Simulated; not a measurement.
### CsSbSe3 (model cell, started as cubic perovskite with Sb in the octahedra): phonons and vibrational spectra

The structure is cubic, space group Pm-3m (No. 221). Conventional cell: a = 5.382 Å, b = 5.382 Å, c = 5.382 Å, α = 90.00°, β = 90.00°, γ = 90.00°. Nearest to Cs lie 12 Se at 3.81 Å. Sb has 6 Se at 2.69 Å nearest. Se has 2 Sb at 2.69 Å and 4 Cs at 3.81 Å nearest. Farther neighbours and most contacts between anions are not listed.

```
Cs Sb Se
1.0
     5.38185    0.00000    0.00000
     0.00000    5.38185    0.00000
     0.00000    0.00000    5.38185
Cs Sb Se
1 1 3
Direct
  0.00000 0.00000 0.00000
  0.50000 0.50000 0.50000
  0.50000 0.50000 0.00000
  0.50000 0.00000 0.50000
  0.00000 0.50000 0.50000
```

| Item | Value |
| --- | --- |
| method | DFT PBEsol, scalar-relativistic, plane waves, PAW; PAW set soft_1 |
| program | unnamed code |
| settings of one run | cutoff 420 eV, 8×8×8 k-mesh, 2×2×2 q-mesh, Methfessel-Paxton occupations, smearing width 0.2 eV, PAW set soft 1 |
| cost | 2 runs, 5.1 min in all on 8 threads of Arm Neoverse V2, shared host (the runs of this entry) |
| notes | The structure was built from a prototype and need not be the compound’s stable phase. The program’s warnings: vibrations at or below zero. With no gap, or one that is small against the smearing, the frequencies hang on the k mesh and the smearing, most of all near Kohn anomalies. Spin-orbit coupling is left out, which can matter for the heavy elements here. The PAW files were made for PBE and serve the other functionals too. The starting cell was built on a prototype and not taken from a measurement, so the phase need not exist. These are harmonic frequencies at zero temperature: anharmonic shifts, linewidths and thermal expansion are left out. |
| space group (within 0.01 Å) | Pm-3m |
| volume per atom | 31.2 Å³ |
| electronic character | no gap on this mesh |
| highest optical mode at the zone centre (no LO-TO term) | 96.8 cm⁻¹ |
| lowest optical zone-centre mode | -65.7 cm⁻¹ |
| lowest mode on the q mesh (acoustic modes at Γ apart) | -67.9 cm⁻¹ |
| highest frequency on the path or at a solved wavevector | 166 cm⁻¹ |
| imaginary modes on the 2×2×2 q mesh | yes |

Modes are clearly imaginary (beyond 10i cm⁻¹) at 4 of the 4 irreducible wavevectors, most at q = (0, 0, -0.5) (67.9i cm⁻¹), so this structure is not a minimum of the energy. The optical modes at Γ span -66 to 97 cm⁻¹ (negative means imaginary).

[Logs are printed without paths, hosts, clocks, repeated set-up lines and the standing remarks that a program may print on its own settings, such as how far it seeks lower states.]

[Hosts, paths, dates, database ids (printed as entryN), source tags and the programs' standing remarks are cut or masked in the printed files.]
